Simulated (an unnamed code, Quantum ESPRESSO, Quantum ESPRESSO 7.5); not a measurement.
**In2O2, 1 layer: capacitance across a vacuum gap**

How does the Fermi level of In2O2, 1 layer move as charge is added against a counter-electrode?

Calculated with Quantum ESPRESSO 7.5; plane-wave DFT, PBE, GBRV ultrasoft pseudopotentials (geometry by the unnamed code with PAW datasets; geometry under PBE).

## (1) The starting structure

The cell holds 4 atoms: 2 O and 2 In. Cell: a = 3.292 Å, b = 3.292 Å, c = 20.674 Å, α = 90.0°, β = 90.0°, γ = 120.0°. It derives from In2O2. Vacuum lies along c.

## (2) Geometry from the unnamed code

A relaxation in the unnamed code fixes the structure of this slab for the runs on it.

File input.yaml:

```yaml
crystal:
  lattice:
    - [3.2916, 0.0, 0.0]
    - [-1.6458, 2.8506092191, 0.0]
    - [0.0, 0.0, 20.6736373469]
  atoms:
    - { symbol: O, position: [0.3333333333, 0.6666666667, 0.386966254] }
    - { symbol: In, position: [0.0, 0.0, 0.4313134899] }
    - { symbol: In, position: [0.0, 0.0, 0.5686865101] }
    - { symbol: O, position: [0.3333333333, 0.6666666667, 0.613033746] }
kpoints:
  mp_grid: { grid: [12, 12, 1] }
hamiltonian:
  xc: pbe
scf:
  occupations: { method: fermi_dirac, width: 0.05 }
  convergence: { dr2_threshold: 1.0e-08 }
efield:
  axis: 3
  dipole_correction: true
  ramp_position: 0.97
  ramp_width: 0.04
relax:
  f_tol: 0.01
  cell: { fix: [c, alpha, beta] }
output:
  write_potential: true
  write_density: true
  volumetric_format: npy
```

Run with:

```sh
> dft run input.yaml --threads 4 --pin off --max-ram 8192MiB --backend cpu --events-out ev --progress --plain --runs-dir out
```

Numbers of over 12 decimals in the logs are rounded to 6 here.

The log of the run:

```text
Warning: relax.cell: scf.convergence.dr2_threshold = 1e-8 eV is looser than the 4e-10 eV advised for a relaxation that steers and ends on the stress (1e-10 eV for each atom of the cell: 4). What an SCF threshold leaves in a stress goes as its square root, and in the free energy as the threshold itself, and one threshold admits the most on a small cell: [figures from the program's tests cut] Set scf.convergence.dr2_threshold to 4e-10 eV or tighter. The threshold is an SCF's pass mark: one that does not reach it within its budget of iterations ends unconverged, or closes short of it on a stop that the run arms, and scf.convergence.dr2_threshold's page says what that costs each kind of run
Engine: dft, aarch64-unknown-linux-gnu
Pseudopotentials: kind: paw
Pseudopotential: O, paw, valence charge 6, recommended cutoff 420 eV (normal), O.paw
Pseudopotential: In, paw, valence charge 13, recommended cutoff 420 eV (normal), In.paw
Functional definition: PBE
  parameter kappa = 0.804
  parameter beta = 0.066725
  exchange = pbe_x(kappa = kappa, mu = beta*pi^2/3)
  correlation = pbe_c(beta = beta)
Crystal: 4 atoms, lattice volume = 193.982 Å³
Basis set: ecut = 420 eV, 3837 PW (Γ), exchange–correlation on 48×48×288 points (8 copies of the dense FFT grid, shifted against one another)
Bands: 23, of which v1, the nominal top of the filled ones, is band 19 counted from 1 (18 counted from 0)
Symmetry: 6 space group operations
k-points: 19 of 144 (time reversal used)
Non-local potential: O, projectors of the file, l = 0: 2, l = 1: 2, l = 2: 1
Non-local potential: In, projectors of the file, l = 0: 2, l = 1: 2, l = 2: 2, l = 3: 2
PAW form: soft (Blöchl's): semilocal exchange-correlation on the pseudo side does not see the compensation charge
PAW one-centre angular grid: O, 110 points (default); XC on 64 Gauss nodes
PAW one-centre angular grid: In, 590 points (default); XC on 64 Gauss nodes
Initial density: superposition of atomic densities (neutral atoms: chi_scale 0, normalization atom), corrected by the library's trained network
Initial wavefunctions: pseudopotential atomic-orbital guess
Functional: x = pbe(κ = 0.804, μ = 0.219515), c = pbe(β = 0.066725)
SCF iter   1: F=—  HF=-12329.751721 eV  |F-HF|=—  |Δ(HF+E_count)|=         —  Δρ=5.09e-3  dr2=7.68e-2  ethr=1.77e-3  p=-0.000 e·Å  D=-2.29e-5 V/Å  ΔV_dip=0.00 eV  dr2_dipole=3.22e-9  V_vac-E_F(+/−)=6.73/6.73 eV  ⟨swp⟩=8.2  Hψ=2504  notcnv=0
efield: sawtooth ramp at fractional position 0.9700 (set: `efield.ramp_position`, or a place that a band, a saddle search or an elastic batch's reference lends), width 0.0400; the density the first Hamiltonian is built on has a dipole p = -0.000 e·Å; the dipole correction subtracts the counter field D = -2.29e-5 V/Å, which shifts the + side's vacuum level by +0.00 eV against the − side's; the planar-averaged density in the ramp window peaks in size at 5.0e-6 e/Å³
preconditioner: auto → none  [insulator: Δε(μ)=0.884 eV  Ē_g=14.929 eV  σ=0.050 eV  W_gap=1.00  n_scr=12 (ndim 8)  ℏωp=16.4 eV  f_vac=0.643  D(μ)=0.00/eV (n_scr^D=0)  ε∞_Penn≈2.2]
SCF iter   2: F=—  HF=-12329.765918 eV  |F-HF|=—  |Δ(HF+E_count)|=   1.42e-2  Δρ=7.01e-3  dr2=1.46e-1  ethr=2.02e-4  p=-0.000 e·Å  D=-6.16e-5 V/Å  ΔV_dip=0.00 eV  dr2_dipole=3.57e-7  V_vac-E_F(+/−)=6.48/6.48 eV  ⟨swp⟩=3.1  Hψ=1106  notcnv=0
SCF iter   3: F=—  HF=-12329.739343 eV  |F-HF|=—  |Δ(HF+E_count)|=   2.66e-2  Δρ=1.91e-3  dr2=7.93e-3  ethr=2.02e-4  p=0.000 e·Å  D=3.77e-5 V/Å  ΔV_dip=-0.00 eV  dr2_dipole=7.32e-8  V_vac-E_F(+/−)=6.60/6.60 eV  ⟨swp⟩=2.7  Hψ=668  notcnv=0
SCF iter   4: F=—  HF=-12329.738318 eV  |F-HF|=—  |Δ(HF+E_count)|=   1.03e-3  Δρ=2.79e-4  dr2=2.01e-4  ethr=2.09e-5  p=-0.001 e·Å  D=-7.51e-4 V/Å  ΔV_dip=0.02 eV  dr2_dipole=3.86e-5  V_vac-E_F(+/−)=6.66/6.64 eV  ⟨swp⟩=2.8  Hψ=936  notcnv=0
SCF iter   5: F=—  HF=-12329.738489 eV  |F-HF|=—  |Δ(HF+E_count)|=   1.72e-4  Δρ=4.57e-4  dr2=1.37e-3  ethr=5.30e-7  p=0.002 e·Å  D=2.32e-3 V/Å  ΔV_dip=-0.05 eV  dr2_dipole=3.77e-4  V_vac-E_F(+/−)=6.63/6.68 eV  ⟨swp⟩=2.7  Hψ=885  notcnv=0
SCF iter   6: F=—  HF=-12329.738355 eV  |F-HF|=—  |Δ(HF+E_count)|=   1.35e-4  Δρ=6.27e-5  dr2=9.24e-6  ethr=5.30e-7  p=-0.000 e·Å  D=-1.36e-4 V/Å  ΔV_dip=0.00 eV  dr2_dipole=1.20e-6  V_vac-E_F(+/−)=6.66/6.65 eV  ⟨swp⟩=2.6  Hψ=672  notcnv=0
SCF iter   7: F=—  HF=-12329.738360 eV  |F-HF|=—  |Δ(HF+E_count)|=   5.97e-6  Δρ=2.43e-5  dr2=6.00e-7  ethr=2.43e-8  p=-0.000 e·Å  D=-1.10e-5 V/Å  ΔV_dip=0.00 eV  dr2_dipole=1.72e-9  V_vac-E_F(+/−)=6.66/6.66 eV  ⟨swp⟩=2.5  Hψ=688  notcnv=0
SCF iter   8: F=—  HF=-12329.738362 eV  |F-HF|=—  |Δ(HF+E_count)|=   1.90e-6  Δρ=6.83e-6  dr2=6.71e-8  ethr=1.58e-9  p=0.000 e·Å  D=1.76e-5 V/Å  ΔV_dip=-0.00 eV  dr2_dipole=3.33e-9  V_vac-E_F(+/−)=6.66/6.66 eV  ⟨swp⟩=2.0  Hψ=803  notcnv=0
SCF iter   9: F=-12329.738362 eV  HF=-12329.738362 eV  |F-HF|=5.32e-9  |Δ(HF+E_count)|=   1.52e-8  Δρ=2.27e-6  dr2=7.74e-9  ethr=2.63e-11  p=-0.000 e·Å  D=-6.75e-6 V/Å  ΔV_dip=0.00 eV  dr2_dipole=3.09e-10  V_vac-E_F(+/−)=6.66/6.66 eV  ⟨swp⟩=10.1  Hψ=3285  notcnv=0
SCF 1 converged in 9 iterations: F = -12329.738362 eV  dr2 = 7.74e-9
  greatest PAW one-centre occupation: 0.984 electrons in one spin orbital (limit 2), on the In atom at site 2 (counted from 0), in its partial waves of l = 2
relax step   1: F+E_penalty+E_count = -12329.73836236 eV  Δ(F+E_penalty+E_count) = +0.000e0 eV  max|allowed force component| = 2.304e-1 eV/Å  Δτ_max = 0.0000 Å  P = +2.093 GPa  Ω = 193.982 Å³  fix = [c, alpha, beta]  reactions: c -0.262 GPa  (9 SCF iters, accepted)
Crystal: 4 atoms, lattice volume = 213.336 Å³
Basis set: ecut = 420 eV, 4101 PW (Γ), exchange–correlation on 48×48×288 points (8 copies of the dense FFT grid, shifted against one another)
Initial density: handed on by an earlier stage of this run
Initial wavefunctions: those handed on with the density
iter 1 solved again at ethr=5.31e-4 eV; its pass at ethr=3.10e-3 eV (dr2=2.02e-1 eV) is discarded
SCF iter   1: F=—  HF=-12329.969775 eV  |F-HF|=—  |Δ(HF+E_count)|=         —  Δρ=7.45e-3  dr2=2.01e-1  ethr=5.31e-4  p=-0.000 e·Å  D=-4.40e-6 V/Å  ΔV_dip=0.00 eV  dr2_dipole=8.20e-10  V_vac-E_F(+/−)=6.50/6.50 eV  ⟨swp⟩=1.0  Hψ=3054  notcnv=0
[...]
relax step   7: F+E_penalty+E_count = -12329.94575790 eV  Δ(F+E_penalty+E_count) = +3.595e-4 eV  max|allowed force component| = 1.140e-2 eV/Å  Δτ_max = 0.0044 Å  P = -0.022 GPa  Ω = 213.039 Å³  energy of the carried Pulay correction = -1.049e-3 eV  fix = [c, alpha, beta]  reactions: c -0.016 GPa  (7 SCF iters, accepted)
[...]
relax step   8: F+E_penalty+E_count = -12329.94580143 eV  Δ(F+E_penalty+E_count) = -4.354e-5 eV  max|allowed force component| = 8.989e-5 eV/Å  Δτ_max = 0.0014 Å  P = +0.000 GPa  Ω = 213.009 Å³  energy of the carried Pulay correction = -1.023e-3 eV  fix = [c, alpha, beta]  reactions: c +0.000 GPa  (7 SCF iters, accepted)
iter 1 solved again at ethr=7.24e-8 eV; its pass at ethr=3.10e-3 eV (dr2=2.75e-5 eV) is discarded
SCF iter   1: F=—  HF=-12329.946627 eV  |F-HF|=—  |Δ(HF+E_count)|=         —  Δρ=3.56e-5  dr2=2.37e-7  ethr=7.24e-8  p=0.000 e·Å  D=2.14e-6 V/Å  ΔV_dip=-0.00 eV  dr2_dipole=1.34e-11  V_vac-E_F(+/−)=6.19/6.19 eV  ⟨swp⟩=4.0  Hψ=3959  notcnv=0
efield: sawtooth ramp at fractional position 0.9700 (set: `efield.ramp_position`, or a place that a band, a saddle search or an elastic batch's reference lends), width 0.0400; the density the first Hamiltonian is built on has a dipole p = 0.000 e·Å; the dipole correction subtracts the counter field D = 2.14e-6 V/Å, which shifts the + side's vacuum level by -0.00 eV against the − side's; the planar-averaged density in the ramp window peaks in size at 3.6e-6 e/Å³
preconditioner: auto → none  [insulator: Δε(μ)=0.361 eV  Ē_g=14.637 eV  σ=0.050 eV  W_gap=0.91  n_scr=12 (ndim 8)  ℏωp=15.7 eV  f_vac=0.653  D(μ)=0.04/eV (n_scr^D=0)  ε∞_Penn≈2.1]
SCF iter   2: F=—  HF=-12329.946829 eV  |F-HF|=—  |Δ(HF+E_count)|=   2.02e-4  Δρ=1.81e-5  dr2=1.79e-7  ethr=6.24e-10  p=-0.000 e·Å  D=-2.48e-7 V/Å  ΔV_dip=0.00 eV  dr2_dipole=1.99e-10  V_vac-E_F(+/−)=6.19/6.19 eV  ⟨swp⟩=2.9  Hψ=856  notcnv=0
SCF iter   3: F=—  HF=-12329.946884 eV  |F-HF|=—  |Δ(HF+E_count)|=   5.50e-5  Δρ=1.18e-5  dr2=1.44e-7  ethr=4.72e-10  p=0.000 e·Å  D=7.94e-6 V/Å  ΔV_dip=-0.00 eV  dr2_dipole=2.83e-9  V_vac-E_F(+/−)=6.19/6.19 eV  ⟨swp⟩=3.2  Hψ=870  notcnv=0
SCF iter   4: F=—  HF=-12329.946921 eV  |F-HF|=—  |Δ(HF+E_count)|=   3.72e-5  Δρ=4.07e-6  dr2=9.02e-8  ethr=3.78e-10  p=-0.000 e·Å  D=-1.51e-5 V/Å  ΔV_dip=0.00 eV  dr2_dipole=2.25e-8  V_vac-E_F(+/−)=6.19/6.19 eV  ⟨swp⟩=3.3  Hψ=915  notcnv=0
iter 5 met the thresholds in force, and the SCF goes on: an eigenvalue changes by 5.19 meV, over its tolerance of 3.16 meV (output.eigenvalues, Limitations)
SCF iter   5: F=-12329.946926 eV  HF=-12329.946923 eV  |F-HF|=2.81e-6  |Δ(HF+E_count)|=   1.94e-6  Δρ=1.92e-6  dr2=9.27e-9  ethr=2.63e-11  p=0.000 e·Å  D=7.00e-6 V/Å  ΔV_dip=-0.00 eV  dr2_dipole=2.08e-9  V_vac-E_F(+/−)=6.19/6.19 eV  ⟨swp⟩=9.9  Hψ=3347  notcnv=0
SCF iter   6: F=-12329.946926 eV  HF=-12329.946925 eV  |F-HF|=8.35e-7  |Δ(HF+E_count)|=   1.98e-6  Δρ=7.85e-7  dr2=6.17e-10  ethr=2.44e-11  p=0.000 e·Å  D=2.78e-6 V/Å  ΔV_dip=-0.00 eV  dr2_dipole=7.97e-11  V_vac-E_F(+/−)=6.19/6.19 eV  ⟨swp⟩=7.6  Hψ=2880  notcnv=0
SCF 9 converged in 6 iterations: F = -12329.946926 eV  dr2 = 6.17e-10
relax step   9: F+E_penalty+E_count = -12329.94692614 eV  Δ(F+E_penalty+E_count) = -1.125e-3 eV  max|allowed force component| = 1.452e-4 eV/Å  Δτ_max = 0.0000 Å  P = +0.002 GPa  Ω = 213.009 Å³  fix = [c, alpha, beta]  reactions: c +0.000 GPa  stress off target by 3.51e-3 GPa on what of the cell is left free  SCF on the basis re-selected at this cell (its energy is not comparable with the rows above)  (6 SCF iters)
basis re-selected at this cell: Δ(F+E_penalty+E_count) = -1.125e-3 eV, ΔP = +0.002 GPa vs the last step (what re-selecting the basis moved, of the pressure what is left beyond the Pulay correction that the steps carried, after the strain that the cell walked since its last selection, with what the two solves' SCF thresholds leave and, on support functions, any second-order correction that the steps lacked; it is no m [...]
WARN: The output density's exchange-correlation potential varies sharply where the density is thin. Do not read a vacuum level from v_tot or v_xc, or from such a field of the output density. On a cell that repeats whose density bears no net charge and no dipole along the vacuum's axis use v_es (v_loc + v_h of the components); under efield.dipole_correction with no amplitude use v_es + v_field, which holds any externa [...]
SCF converged after 6 iterations
an eigenvalue changed by more than its tolerance at an iteration that met the thresholds in force, so the SCF went on 1 time: the last check found none over its tolerance
Free energy (F): -12329.946926 eV
Harris-Foulkes:  -12329.946925 eV  (|F-HF|=8.35e-7)
Internal energy: -12329.946340 eV  (E = F + TS)
E sigma→0 (E₀):  -12329.946633 eV
Entropy (-TS):   -0.000586 eV (-0.147 meV/atom)
Fermi energy:    -1.590400 eV
Dipole field:    D = -0.000009 V/Å  (p = -0.000010 e·Å, saw-weighted, corrected)
Work function:   Φ+ = 6.1925 eV   Φ− = 6.1924 eV
Levels:          The Fermi level and band energies are counted from a zero that moves with the ramp; work functions are not
--- Per-component energies (eV) ---
  E_band       = -444.294535
  E_kinetic    = 833.842545
  E_local      = -24644.576221  (includes V_loc(G=0)·N_el)
  E_nonlocal   = 833.797042
  E_hartree    = 11800.158577
  E_xc         = -575.553024
  E_vxc        = -383.646209  (∫ρ·V_xc dr)
  E_paw        = -8629.815541  (= ΣΔE_a)
  E_vpaw       = -684.034866  (= ΣTr[D̂ρ^β])
  E_aug_tail   = 0.004811  (compensation charges beyond the density's cutoff)
  E_efield     = 0.000000  (sawtooth field / dipole correction)
  E_vefield    = 0.000070  (∫n·V_field dr)
  E_ewald      = 8052.195469
  E_smearing   = -0.000586  (= −TS)
  E_closure    = 0.000000  (closes the sum)
  Σ components = -12329.946926   (vs F -12329.946926, Δ=0.00e0)
--- Forces (eV/Å), atoms counted from 1 ---
  atom   1  O     -0.00000000     0.00000000    -0.00014434
  atom   2  In    -0.00000000     0.00000000     0.00002627
  atom   3  In    -0.00000000     0.00000000    -0.00002907
  atom   4  O     -0.00000000     0.00000000     0.00014454
  max |Σ_I F_I| component: 2.61e-6 eV/Å
--- Stress (GPa, compression-positive) ---
        0.003514      -0.000000      -0.000000
       -0.000000       0.003514       0.000000
       -0.000000       0.000000       0.000275
  P = ⅓ Tr σ = 0.0024 GPa (0.024 kbar)
--- Band table (eV; the first three rows and the last of 19) ---
  k-point 0: bands = [... 15 lower, -3.5612, -3.5293, -3.5293, -2.5766, -1.4668, 1.4442, 4.1882, 4.3617]
  k-point 1: bands = [... 15 lower, -3.7675, -3.6224, -3.5859, -2.4626, -1.1284, 1.6612, 4.2757, 4.4793]
  k-point 2: bands = [... 15 lower, -4.0327, -3.7883, -3.7389, -2.2887, -0.4169, 2.1872, 4.5277, 4.8277]
  k-point 18: bands = [... 15 lower, -5.5242, -3.9439, -3.6736, -1.8278, 1.4986, 2.6537, 3.1607, 4.6810]
--- Relaxed structure (7 steps of the walk, 6 accepted, 2 SCFs on fresh bases) ---
  F+E_penalty+E_count = -12329.94692614 eV   max|allowed force component| = 1.452e-4 eV/Å   (the final SCF, on the basis selected at the relaxed cell)
  cell:  # Å, volume = 213.0090 Å³
    - [3.449254, 1.1668734399073505e-17, 0]
    - [-1.724627, 2.987142, 0]
    - [0, 0, 20.6736373469]
  atoms:
    - { symbol: O, position: [0.333333, 0.666667, 0.392769] }
    - { symbol: In, position: [0, -3.700743415524895e-17, 0.430884] }
    - { symbol: In, position: [0, -3.700743415524895e-17, 0.569116] }
    - { symbol: O, position: [0.333333, 0.666667, 0.607231] }
```

Elapsed: 15 s, on 4 threads of Arm Neoverse V2, shared host; peak memory 0.5 GiB.

The steps of the relaxation:

```
step  energy less that of the first step (eV)  largest force component (eV/Å)  pressure (GPa)  volume (Å³)
   1                                   0.0000                          0.2304            2.09       193.98
   2                                  -0.1757                          0.2261           -0.16       213.34
   3                                  -0.1652                          0.3741            0.20       212.52
   4                                  -0.1819                          0.0264           -0.01       211.59
   5                                  -0.1818                          0.0001           -0.03       211.83
  6*                                  -0.2078                          0.0018            0.13       211.83
   7                                  -0.2074                          0.0114           -0.02       213.04
   8                                  -0.2074                          0.0001            0.00       213.01
  9*                                  -0.2086                          0.0001            0.00       213.01
```

Relaxation steps marked * repeat the geometry before them on a plane-wave basis chosen anew for their cell, so energy and pressure can jump there. Relaxation step 3 was tried and not accepted.

Forces are held to the 6 operations that the run works with; a distortion that breaks them can't arise in this run.

```
cell as run  before  after  change
      a (Å)   3.292  3.449  +4.8 %
      b (Å)   3.292  3.449  +4.8 %
```

The atoms that moved most (Å, along periodic axes as changes of fractional coordinates times the final cell, across vacuum about the mean position):

```
atom     dx     dy      dz  length
  O1  0.000  0.000   0.120   0.120
  O4  0.000  0.000  -0.120   0.120
 In2  0.000  0.000  -0.009   0.009
 In3  0.000  0.000   0.009   0.009
```

The relaxed structure:

```xyz
4
Lattice="3.4493 0.0000 0.0000 -1.7246 2.9871 0.0000 0.0000 0.0000 20.6736" Properties=species:S:1:pos:R:3
O     0.0000    1.9914    8.1200
In    0.0000    0.0000    8.9079
In    0.0000    0.0000   11.7657
O     0.0000    1.9914   12.5537
```

This step gave:

- free energy: -12329.9469 eV
- energy at zero smearing: -12329.9466 eV
- smearing term TS: 5.86e-4 eV
- Fermi energy: -1.590 eV
- gap by band count: 0.3611 eV
- symmetry operations: 6
- dipole along the normal: -1.04e-5 e·Å
- vacuum level at the upper face over a Fermi level inside the gap: 6.193 eV
- vacuum level at the lower face over a Fermi level inside the gap: 6.192 eV

[end of part 1 of 5]

[Logs are printed without paths, hosts, clocks, repeated set-up lines and the standing remarks that a program may print on its own settings, such as how far it seeks lower states.]

[Hosts, paths, dates, database ids (printed as entryN), source tags and the programs' standing remarks are cut or masked in the printed files.]

[Maps of the electrostatic potential energy from the unnamed code leave out the sawtooth potential of an applied field or a dipole correction, so their vacuum need not be flat; planar profiles and work functions include it.]
